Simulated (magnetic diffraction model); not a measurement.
# ErPd3C2 below its ordering temperature

Space group P6/mmm (no. 191), a = 5.3940 Å, c = 3.2260 Å.

```csv
site,atom,x,y,z
1a,Er,0,0,0
3g,Pd,0,1/2,1/2
2c,C,2/3,1/3,0
```

This is a made-up structure (elements placed in a structure type, unrelaxed), so the numbers test the method and describe no known phase.

Only Er is taken to order (form factors of Er3+); orders and moment sizes are assumed, and not adapted to the symmetry. Radiation: neutrons of λ = 1.594 Å, 8° to 85°; isotropic B of 0.62 Å² (Er), 0.68 Å² (Pd) and 1.02 Å² (C). The intensities are simulated: I ∝ L Σ (|F_N|² + |F_M⊥|²) for unpolarised neutrons, with F_M = 2.695 fm/μB × Σ f(s) S exp(2πi Q·r) exp(−B s²) at Q = H ± k (one set where k and −k are equivalent), only the part normal to Q counting and L = 1/(sin²θ cos θ). For collinear order S is the moment m, which repeats by lattice and centring translations R with the sign exp(−2πi k·R). Form factors are spin-only for 3d ions and dipole or tabulated for f ions, scattering lengths are Sears's of 1992, and absorption is left out. A label names one of the reflections at its angle. The strongest nuclear line in the range is 100, and lines under 0.2 are left out.

Above the ordering temperature:

```csv
2θ (°),index,I
19.65,(1 0 0),8.0
28.61,(0 0 1),0.6
34.38,(1 1 0),26.8
34.94,(1 0 1),11.7
39.90,(2 0 0),32.1
45.31,(1 1 1),100.0
49.83,(2 0 1),31.4
53.67,(2 1 0),2.1
59.22,(0 0 2),21.1
61.57,(3 0 0),8.7
61.94,(2 1 1),8.5
63.03,(1 0 2),1.5
69.27,(3 0 1),46.0
70.30,(1 1 2),13.7
72.46,(2 2 0),44.6
73.81,(2 0 2),21.9
75.93,(3 1 0),1.1
79.67,(2 2 1),0.4
83.05,(3 1 1),5.6
84.02,(2 1 2),1.8
```

Below it (cell unchanged):

```tsv
2θ (°)	I
19.65	47.8
28.61	12.2
34.38	38.0
34.94	48.1
39.90	39.9
45.31	116.0
49.83	43.3
53.67	9.3
59.22	22.9
61.57	11.2
61.94	20.4
63.03	10.2
69.27	50.1
70.30	19.5
72.46	46.2
73.81	26.8
75.93	3.7
79.67	3.1
83.05	10.3
84.02	7.9
```

**Question.** Find the propagation vector, then choose among these models:
A. collinear moments along [100], 5.8 μB on Er
B. collinear moments along [101], 5.8 μB on Er
C. collinear moments along [120], 5.8 μB on Er

No line moves, and magnetic intensity falls on nuclear lines such as the one at 19.65°, so the magnetic cell equals the chemical primitive cell: k = 0.

Magnetic intensity, observed (below minus above) and for each model:

| 2θ (°) | index | observed | A | B | C |
| --- | --- | --- | --- | --- | --- |
| 19.65 | (1 0 0) | 39.9 | 39.9 | 50.4 | 39.9 |
| 28.61 | (0 0 1) | 11.6 | 11.6 | 8.5 | 11.6 |
| 34.38 | (1 1 0) | 11.3 | 11.3 | 14.2 | 11.3 |
| 34.94 | (1 0 1) | 36.4 | 36.4 | 30.5 | 36.4 |
| 39.90 | (2 0 0) | 7.8 | 7.8 | 9.9 | 7.8 |
| 53.67 | (2 1 0) | 7.2 | 7.2 | 9.1 | 7.2 |
| 63.03 | (1 0 2) | 8.7 | 8.7 | 6.7 | 8.7 |
| 70.30 | (1 1 2) | 5.8 | 5.8 | 4.7 | 5.8 |

Models A and C match alike on every line, so these data can't choose among them (such ties are often domains of one structure): a powder sees only the angle between collinear moments and the unique axis of a uniaxial spin configuration, and no direction at all where the configuration is cubic.

The structure used: k = (0 0 0), collinear moments along [100], 5.8 μB on Er.

[Logs are printed without paths, hosts, clocks, repeated set-up lines and the standing remarks that a program may print on its own settings, such as how far it seeks lower states.]
